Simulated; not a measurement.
**ScAlB in the AlB2 type: electron–phonon coupling and resistivity**

Question: is the lattice of ScAlB in the AlB2 type stable, and if so, what are its coupling constant and resistivity?

Main program and level: unnamed code; DFT PBEsol, scalar-relativistic, plane waves, PAW; PAW set soft_1.

Most raw output is cut from this account.

The structure was built from a prototype and need not be the compound's stable phase.

## Step 1: Starting point

The structure is hexagonal, space group P-6m2 (No. 187). Conventional cell: a = 3.768 Å, b = 3.768 Å, c = 3.956 Å, α = 90.00°, β = 90.00°, γ = 120.00°. Nearest to Sc lie 6 B at 2.94 Å and 6 Al at 2.94 Å. Nearest to B lie 3 Al at 2.18 Å and 6 Sc at 2.94 Å. Nearest to Al lie 3 B at 2.18 Å and 6 Sc at 2.94 Å. Farther neighbours are not listed.

## Step 2: Rough relaxation

The start is far from rest, so a relaxation with loose thresholds does the first part.

input.yaml

```yaml
crystal:
  lattice:
    - [3.76778, 0.0, 0.0]
    - [-1.88389, 3.263, 0.0]
    - [0.0, 0.0, 3.95617]
  atoms:
    - { symbol: Sc, position: [0.0, 0.0, 0.0] }
    - { symbol: B, position: [0.33333333, 0.66666667, 0.5] }
    - { symbol: Al, position: [0.66666667, 0.33333333, 0.5] }
kpoints:
  mp_grid: { grid: [6, 6, 6] }
hamiltonian:
  xc: pbesol
  pseudopotentials: { kind: paw, paw: { folder: soft_1 }, xc_functional: pbe }
scf:
  occupations: { method: gaussian, width: 0.1 }
output:
  forces: true
  stress: true
  eigenvalues: true
relax:
  adjacent_minimum: "off"
  f_tol: 0.05
  max_steps: 80
  cell: { stress_tol: 0.5 }
```

Started as:

```
> dft run input.yaml --threads 4 --pin off --max-ram 12288MiB --backend cpu --events-out ev --progress --plain --runs-dir out
```

It took 3.2 s on 4 threads of AMD EPYC 7B13 (Zen 3), shared host; peak memory 0.41 GiB; 9.3 s of CPU time.

The steps of the relaxation:

```csv
step,energy less that of the first step (eV),largest force component (eV/Å),pressure (GPa),volume (Å³)
1,0.0000,0.0000,-11.82,48.64
2,-0.2389,0.0000,-3.97,44.09
3,-0.2598,0.0000,0.95,42.05
4,-0.2610,0.0000,-0.02,42.44
5*,-0.2603,0.0000,-0.05,42.44
```

Relaxation steps marked * repeat the geometry before them on a plane-wave basis chosen anew for their cell, so energy and pressure can jump there.

Forces are held to the 12 operations that the run works with; a distortion that breaks them can't arise in this run.

| conventional cell, symmetrised | before | after | change |
| --- | --- | --- | --- |
| a (Å) | 3.768 | 3.647 | -3.2 % |
| b (Å) | 3.768 | 3.647 | -3.2 % |
| c (Å) | 3.956 | 3.684 | -6.9 % |
| volume (Å³/atom) | 16.21 | 14.15 | -12.7 % |

Final coordinates:

```cif
data_structure
_symmetry_space_group_name_H-M 'P 1'
_symmetry_Int_Tables_number 1
_cell_length_a 3.6472
_cell_length_b 3.6472
_cell_length_c 3.6842
_cell_angle_alpha 90.000
_cell_angle_beta 90.000
_cell_angle_gamma 120.000
_cell_volume 42.44
loop_
_atom_site_label
_atom_site_type_symbol
_atom_site_fract_x
_atom_site_fract_y
_atom_site_fract_z
_atom_site_occupancy
Sc1 Sc 0.00000 0.00000 0.00000 1
B2 B 0.33333 0.66667 0.50000 1
Al3 Al 0.66667 0.33333 0.50000 1
```

Numbers from this step:

| Item | Value |
| --- | --- |
| pressure | -0.04701 GPa |
| volume per atom | 14.15 Å³/atom |
| metallic on mesh | yes |
| gap on the k-mesh | 0 eV |

The largest force is now zero by symmetry and the largest stress component 0.13 GPa.

## Step 3: Relaxation

Lattice constant and positions set the bands and the force constants, so the cell is relaxed first.

input.yaml, the sections that differ from step 2:

```yaml
crystal:
  lattice:
    - [3.6472461761, 0.0, 0.0]
    - [-1.8236230881, 3.1586078424, 0.0]
    - [0.0, 0.0, 3.6842146407]
  atoms:
    - { symbol: Sc, position: [0.0, 0.0, 0.0] }
    - { symbol: B, position: [0.3333333333, 0.6666666667, 0.5] }
    - { symbol: Al, position: [0.6666666667, 0.3333333333, 0.5] }
kpoints:
  mp_grid: { grid: [9, 9, 8] }
relax:
  adjacent_minimum: "off"
  f_tol: 0.005
  max_steps: 80
  cell: { stress_tol: 0.05 }
# hamiltonian, scf, output: as in step 2
```

It took 4 s on 4 threads; peak memory 0.45 GiB; 13 s of CPU time.

Little changed from the start: no atom moved by 0.005 Å and no cell edge by 0.1 %.

Numbers from this step:

```
pressure        : 0.003637 GPa
volume per atom : 14.14 Å³/atom
```

The largest force is now zero by symmetry and the largest stress component 0.0049 GPa.

## Step 4: Relaxing tightly for phonons

No force is left; the cell is relaxed once more with another smearing and tight thresholds.

input.yaml, the sections that differ from step 3:

```yaml
crystal:
  lattice:
    - [3.6474917551, 0.0, 0.0]
    - [-1.8237458776, 3.15882052, 0.0]
    - [0.0, 0.0, 3.6824527394]
  atoms:
    - { symbol: Sc, position: [0.0, 0.0, 0.0] }
    - { symbol: B, position: [0.3333333333, 0.6666666667, 0.5] }
    - { symbol: Al, position: [0.6666666667, 0.3333333333, 0.5] }
scf:
  occupations: { method: methfessel_paxton, width: 0.2 }
relax:
  adjacent_minimum: "off"
  f_tol: 0.001
  max_steps: 60
  cell: { stress_tol: 0.01 }
# kpoints, hamiltonian, output: as in step 3
```

It took 3.6 s on 4 threads; peak memory 0.44 GiB; 11 s of CPU time.

Little changed from the start: no atom moved by 0.005 Å and no cell edge by 0.1 %.

This step gave:

| Property | Result |
| --- | --- |
| pressure | -0.006202 GPa |

The largest force is now zero by symmetry and the largest stress component 0.0078 GPa, small enough for phonons.

## Step 5: Lattice stability: q 2×2×2, k 6×6×4

Couplings are defined for a stable lattice alone, so phonons come first.

input.yaml

```yaml
crystal:
  lattice:
    - [3.64713687, 0.0, 0.0]
    - [-1.823568435, 3.1585131804, 0.0]
    - [0.0, 0.0, 3.6836063776]
  atoms:
    - { symbol: Sc, position: [0.0, 0.0, 0.0] }
    - { symbol: B, position: [0.3333333333, 0.6666666667, 0.5] }
    - { symbol: Al, position: [0.6666666667, 0.3333333333, 0.5] }
kpoints:
  mp_grid: { grid: [6, 6, 4] }
hamiltonian:
  xc: pbesol
  pseudopotentials: { kind: paw, paw: { folder: soft_1 }, xc_functional: pbe }
scf:
  occupations: { method: methfessel_paxton, width: 0.2 }
output:
  eigenvalues: true
phonons:
  method: dfpt
  qmesh: [2, 2, 2]
  temperatures: { t_max: 1000, t_step: 50 }
  qpath:
    path:
      - [[0.0, 0.0, 0.0], [0.5, 0.0, 0.0], [0.33333333, 0.33333333, 0.0], [0.0, 0.0, 0.0], [0.0, 0.0, 0.5], [0.5, 0.0, 0.5], [0.33333333, 0.33333333, 0.5], [0.0, 0.0, 0.5]]
      - [[0.5, 0.0, 0.5], [0.5, 0.0, 0.0]]
      - [[0.33333333, 0.33333333, 0.5], [0.33333333, 0.33333333, 0.0]]
    npoints: 10
```

Run time: 15 s. Hardware: 4 threads; peak memory 0.53 GiB; 53 s of CPU time.

Numbers from this step:

| Item | Value |
| --- | --- |
| share of imaginary modes in the plain interpolation between solved wavevectors | 0.0029 |
| highest frequency, solved or plainly interpolated | 652.6 cm⁻¹ |

Solved on the 2×2×2 mesh alone; all other wavevectors are interpolated. Phonon branches along the path, in cm⁻¹:

| point | branch 1 | branch 2 | branch 3 | branch 4 | branch 5 | branch 6 | branch 7 | branch 8 | branch 9 |
| --- | --- | --- | --- | --- | --- | --- | --- | --- | --- |
| Γ | -112 | 0 | 0 | 0 | 300 | 300 | 345 | 653 | 653 |
| halfway | 94 | 106 | 141 | 165 | 298 | 332 | 332 | 638 | 646 |
| M | 127 | 173 | 186 | 221 | 304 | 309 | 406 | 612 | 637 |
| halfway | 155 | 187 | 196 | 224 | 300 | 302 | 412 | 599 | 643 |
| K | 171 | 202 | 209 | 228 | 294 | 298 | 419 | 587 | 646 |
| halfway | 122 | 126 | 158 | 178 | 292 | 327 | 348 | 630 | 647 |
| Γ | -112 | 0 | 0 | 0 | 300 | 300 | 345 | 653 | 653 |
| halfway | 119 | 119 | 136 | 176 | 278 | 278 | 315 | 644 | 644 |
| A | 213 | 213 | 218 | 219 | 219 | 260 | 276 | 634 | 634 |
| halfway | 128 | 210 | 216 | 235 | 254 | 275 | 348 | 625 | 631 |
| L | 48 | 172 | 201 | 249 | 255 | 292 | 434 | 615 | 625 |
| halfway | 59 | 118 | 184 | 258 | 292 | 314 | 422 | 596 | 640 |
| H | 67 | 78 | 170 | 263 | 292 | 362 | 406 | 584 | 647 |
| halfway | 115 | 177 | 202 | 258 | 278 | 280 | 357 | 619 | 633 |
| A | 213 | 213 | 218 | 219 | 219 | 260 | 276 | 634 | 634 |
| jump to L | 48 | 172 | 201 | 249 | 255 | 292 | 434 | 615 | 625 |
| halfway | 129 | 158 | 188 | 234 | 289 | 291 | 421 | 619 | 626 |
| M | 127 | 173 | 186 | 221 | 304 | 309 | 406 | 612 | 637 |
| jump to H | 67 | 78 | 170 | 263 | 292 | 362 | 406 | 584 | 647 |
| halfway | 153 | 154 | 166 | 238 | 293 | 340 | 413 | 586 | 646 |
| K | 171 | 202 | 209 | 228 | 294 | 298 | 419 | 587 | 646 |

Among the solved wavevectors the lowest mode, translations apart, is -112 cm⁻¹, imaginary.

## Step 6: Phonons: q 3×3×2, k 9×9×6

An imaginary mode on so few k-points may come from the sampling, so the phonons are repeated with another q and k mesh.

Edit input.yaml of step 5 so:

```diff
@@ -10,3 +10,3 @@
 kpoints:
-  mp_grid: { grid: [6, 6, 4] }
+  mp_grid: { grid: [9, 9, 6] }
 hamiltonian:
@@ -20,3 +20,3 @@
   method: dfpt
-  qmesh: [2, 2, 2]
+  qmesh: [3, 3, 2]
   temperatures: { t_max: 1000, t_step: 50 }
```

The job ended after 58 s (4 threads; peak memory 0.64 GiB; 3.6 min of CPU time).

Numbers from this step:

* zero point energy: 0.1846 eV/cell
* share of imaginary modes in the plain interpolation between solved wavevectors: 0
* highest frequency, solved or plainly interpolated: 676 cm⁻¹
* Debye temperature (second moment): 702 K

Solved on the 3×3×2 mesh alone; all other wavevectors are interpolated. Phonon branches along the path, in cm⁻¹:

| point | branch 1 | branch 2 | branch 3 | branch 4 | branch 5 | branch 6 | branch 7 | branch 8 | branch 9 |
| --- | --- | --- | --- | --- | --- | --- | --- | --- | --- |
| Γ | 0 | 0 | 0 | 176 | 298 | 298 | 356 | 650 | 650 |
| halfway | 100 | 137 | 174 | 179 | 306 | 335 | 346 | 644 | 646 |
| M | 122 | 173 | 207 | 224 | 301 | 307 | 416 | 632 | 644 |
| halfway | 155 | 187 | 202 | 225 | 298 | 305 | 420 | 598 | 667 |
| K | 179 | 197 | 202 | 227 | 294 | 304 | 429 | 576 | 676 |
| halfway | 129 | 156 | 176 | 182 | 306 | 329 | 360 | 630 | 656 |
| Γ | 0 | 0 | 0 | 176 | 298 | 298 | 356 | 650 | 650 |
| halfway | 122 | 122 | 160 | 201 | 278 | 278 | 329 | 650 | 650 |
| A | 206 | 216 | 216 | 221 | 221 | 260 | 283 | 649 | 649 |
| halfway | 135 | 212 | 220 | 239 | 243 | 288 | 350 | 642 | 643 |
| L | 74 | 182 | 214 | 252 | 263 | 307 | 439 | 636 | 642 |
| halfway | 84 | 141 | 189 | 276 | 308 | 324 | 428 | 616 | 662 |
| H | 90 | 118 | 175 | 291 | 311 | 375 | 410 | 605 | 671 |
| halfway | 126 | 185 | 195 | 257 | 289 | 291 | 358 | 634 | 650 |
| A | 206 | 216 | 216 | 221 | 221 | 260 | 283 | 649 | 649 |
| jump to L | 74 | 182 | 214 | 252 | 263 | 307 | 439 | 636 | 642 |
| halfway | 140 | 164 | 194 | 238 | 292 | 301 | 429 | 634 | 643 |
| M | 122 | 173 | 207 | 224 | 301 | 307 | 416 | 632 | 644 |
| jump to H | 90 | 118 | 175 | 291 | 311 | 375 | 410 | 605 | 671 |
| halfway | 150 | 166 | 167 | 255 | 304 | 349 | 420 | 591 | 674 |
| K | 179 | 197 | 202 | 227 | 294 | 304 | 429 | 576 | 676 |

Lowest modes at the softest wavevector of the mesh. The modes at q = (0.333, 0.333, 0.500) (shares of kinetic energy by element, %):

| mode | frequency (cm⁻¹) | Sc % | B % | Al % |
| --- | --- | --- | --- | --- |
| 1 | 90.0 | 63 | 0 | 37 |
| 2 | 118.4 | 64 | 7 | 29 |
| 3 | 175.1 | 59 | 41 | 0 |
| 4 | 290.7 | 41 | 59 | 0 |
| 5 | 310.7 | 37 | 0 | 63 |
| 6 | 375.2 | 36 | 14 | 50 |

Displacements in mode 1 (90.0 cm⁻¹), the largest set to 1, in the home cell (x, y, z of the real part, then of the imaginary part):
```
Sc1 -0.62 -0.36  0.00 -0.36  0.62  0.00
B2   0.00  0.00  0.00  0.00  0.00  0.00
Al3  0.00  0.00 -1.00  0.00  0.00  0.00
```

Displacements in mode 3 (175.1 cm⁻¹), the largest set to 1, in the home cell (x, y, z of the real part, then of the imaginary part):
```
Sc1  0.00  0.41  0.00 -0.41  0.00  0.00
B2   0.00  0.00 -1.00  0.00  0.00  0.00
Al3  0.00  0.00  0.00  0.00  0.00  0.00
```

Among the solved wavevectors the lowest mode, translations apart, is 90 cm⁻¹, so these are real on this k mesh.

## Step 7: Resistivity: q 3×3×2, k 9×9×6, scattering 12×12×8

Phonons, couplings and the Boltzmann equation in one run.

Edit input.yaml of step 6 so:

```diff
@@ -28 +28,5 @@
     npoints: 10
+  electrical_resistivity:
+    mesh: [12, 12, 8]
+    temperatures: [20.0, 50.0, 77.0, 100.0, 150.0, 200.0, 300.0, 400.0, 600.0, 800.0]
+  superconductivity: { mesh: [12, 12, 8] }
```

Wall time 93 s (4 threads); peak memory 0.74 GiB.

This step gave:

| Item | Value |
| --- | --- |
| resistivity at 300 K | 24.6 μΩ cm, mean of the axes |
| coupling constant λ | 0.4143 |
| density of states at the Fermi level | 0.5461 states/eV a spin and cell |
| log mean phonon energy ħω_log | 24.56 meV |
| transport coupling constant λ_tr | 0.3917, 0.3917, 0.4945 (xx, yy, zz) |
| Drude plasma energy | 4.808, 4.808, 3.842 eV (xx, yy, zz) |
| resistivity times mean free path | 12.16, 12.16, 18.36 × 10⁻¹⁶ Ω m² (xx, yy, zz) |
| second-moment phonon energy ħω₂ | 32.13 meV |

The Eliashberg function α²F has structure finer than the step of the table below, so its rows give means over 2.5 meV, whole bins alone (the curve runs from 0.327 to 83.5 meV). Peaks (meV: height): α²F 24.55: 0.319, 37.65: 0.466, 80.21: 0.271; α²F tr 24.55: 0.336, 37.65: 0.434, 80.21: 0.276.

Table of Eliashberg function α²F by phonon energy; means over each step:

```csv
phonon energy (meV),α²F,α²F tr
2.5,3.0e-6,0
5.0,2.0e-4,5.6e-5
7.5,0.00122,8.6e-4
10.0,0.0230,0.0218
12.5,0.0825,0.0903
15.0,0.111,0.126
17.5,0.0952,0.103
20.0,0.150,0.158
22.5,0.276,0.255
25.0,0.254,0.268
27.5,0.130,0.133
30.0,0.116,0.116
32.5,0.0583,0.0564
35.0,0.101,0.104
37.5,0.316,0.303
40.0,0.0739,0.0805
42.5,0.0285,0.0350
45.0,0.0158,0.0168
47.5,0.0139,0.0124
50.0,0.0201,0.0173
52.5,0.0228,0.0202
55.0,9.2e-4,9.3e-4
57.5,0,0
60.0,0,0
62.5,0,0
65.0,0,0
67.5,0,0
70.0,8.2e-5,9.1e-5
72.5,0.0160,0.0179
75.0,0.0518,0.0605
77.5,0.100,0.110
80.0,0.171,0.178
```

By its own test the run is not converged in the mesh. λ = 0.414 and 24.6 μΩ cm at 300 K. The run's own test puts 59 % between its two finest meshes on the component of the resistivity at 300 K that moves most, so it is not converged. By the run's own test λ moves by 13 % between its two finest scattering meshes.

## Step 8: Coupling and resistivity: scattering mesh 18×18×16

The next rung changes the scattering mesh, which samples the Fermi surface.

Edit input.yaml of step 7 so:

```diff
@@ -29,4 +29,4 @@
   electrical_resistivity:
-    mesh: [12, 12, 8]
+    mesh: [18, 18, 16]
     temperatures: [20.0, 50.0, 77.0, 100.0, 150.0, 200.0, 300.0, 400.0, 600.0, 800.0]
-  superconductivity: { mesh: [12, 12, 8] }
+  superconductivity: { mesh: [18, 18, 16] }
```

Run time: 2.2 min. Hardware: 4 threads; peak memory 1.3 GiB; 8.1 min of CPU time.

This step gave:

| Property | Result |
| --- | --- |
| resistivity at 300 K | 22 μΩ cm, mean of the axes |
| coupling constant λ | 0.4838 |
| density of states at the Fermi level | 0.5984 states/eV a spin and cell |
| log mean phonon energy ħω_log | 24.65 meV |
| transport coupling constant λ_tr | 0.4414, 0.4414, 0.5658 (xx, yy, zz) |
| Drude plasma energy | 4.738, 4.738, 4.36 eV (xx, yy, zz) |
| resistivity times mean free path | 12.56, 12.56, 14.55 × 10⁻¹⁶ Ω m² (xx, yy, zz) |
| second-moment phonon energy ħω₂ | 32.23 meV |

Some points of the scattering mesh along the symmetry lines, up to three branches each (those of largest λ), at most 39 rows; the frequencies are those of the scattering step, which can differ from the solved and plainly interpolated ones; single rows converge slowly. Mode couplings:

```
    q1      q2      q3  branch  ħω (meV)     λ_q  half width (meV)
0.1111  0.1111       0       1     11.31  0.0887            0.0213
0.1111  0.1111       0       3      18.5  0.0674            0.0434
0.1111  0.1111       0       4     21.46   0.136             0.118
     0       0     0.5       1     25.53   0.295             0.361
     0       0     0.5       4     27.41  0.0155            0.0219
     0       0     0.5       6      32.3   0.026            0.0511
0.1111  0.1111     0.5       1     19.74  0.0652            0.0478
0.1111  0.1111     0.5       4     29.69  0.0683             0.113
0.1111  0.1111     0.5       7     38.63  0.0557             0.156
   0.5       0  0.0625       2     21.75  0.0844            0.0751
   0.5       0  0.0625       3     24.53  0.0818            0.0925
   0.5       0  0.0625       4     28.43  0.0315            0.0479
0.3333  0.3333       0       1     22.16   0.112             0.103
0.3333  0.3333       0       2     24.43   0.126             0.142
0.3333  0.3333       0       3     25.06  0.0848               0.1
```

By its own test the run is not converged in the mesh. λ = 0.484 and 22 μΩ cm at 300 K, against 0.414 and 24.6 in the run with q 3×3×2, k 9×9×6, scattering 12×12×8 (+16.8 % and -10.6 %). N(E_F) moves by +9.6 % and the coupling-weighted phonon energy by +0.3 %; λ goes as N/ω², which would give +8.9 % if the matrix elements stayed. The run's own test puts 25 % between its two finest meshes on the component of the resistivity at 300 K that moves most, more than that change. By the run's own test λ moves by 15 % between its two finest scattering meshes.

## Step 9: Resistivity: q 3×3×3, k 9×9×9, scattering 12×12×12

The next rung changes the q mesh, which sets the reach of the force constants and couplings; the k mesh of the density and its response; the scattering mesh, which samples the Fermi surface; the phonon self-energy between the q points, now taken in.

Edit input.yaml of step 8 so:

```diff
@@ -10,3 +10,3 @@
 kpoints:
-  mp_grid: { grid: [9, 9, 6] }
+  mp_grid: { grid: [9, 9, 9] }
 hamiltonian:
@@ -20,3 +20,3 @@
   method: dfpt
-  qmesh: [3, 3, 2]
+  qmesh: [3, 3, 3]
   temperatures: { t_max: 1000, t_step: 50 }
@@ -29,4 +29,4 @@
   electrical_resistivity:
-    mesh: [18, 18, 16]
+    mesh: [12, 12, 12]
     temperatures: [20.0, 50.0, 77.0, 100.0, 150.0, 200.0, 300.0, 400.0, 600.0, 800.0]
-  superconductivity: { mesh: [18, 18, 16] }
+  superconductivity: { mesh: [12, 12, 12] }
```

It took 4.3 min on 4 threads; peak memory 3.2 GiB; 16 min of CPU time.

Numbers from this step:

```
zero point energy                                 : 0.1851 eV/cell
highest frequency, solved or plainly interpolated : 678.9 cm⁻¹
Debye temperature (second moment)                 : 704 K
resistivity at 300 K                              : 27.04 μΩ cm, mean of the axes
coupling constant λ                               : 0.4609
density of states at the Fermi level              : 0.5408 states/eV a spin and cell
log mean phonon energy ħω_log                     : 22.22 meV
transport coupling constant λ_tr                  : 0.4367, 0.4367, 0.5501 (xx, yy, zz)
Drude plasma energy                               : 4.774, 4.774, 4.045 eV (xx, yy, zz)
resistivity times mean free path                  : 12.42, 12.42, 16.6 × 10⁻¹⁶ Ω m² (xx, yy, zz)
second-moment phonon energy ħω₂                   : 30.26 meV
```

The run reports squared frequencies that differ by up to 32 % between the solve mesh and the fine mesh. By its own test the run is not converged in the mesh. λ = 0.461 and 27.0 μΩ cm at 300 K, against 0.414 and 24.6 in the run with q 3×3×2, k 9×9×6, scattering 12×12×8 (+11.2 % and +9.9 %). The run's own test puts 72 % between its two finest meshes on the component of the resistivity at 300 K that moves most, more than that change.

[end of part 1 of 2]

[Logs are printed without paths, hosts, clocks, repeated set-up lines and the standing remarks that a program may print on its own settings, such as how far it seeks lower states.]

[Hosts, paths, dates, database ids (printed as entryN), source tags and the programs' standing remarks are cut or masked in the printed files.]
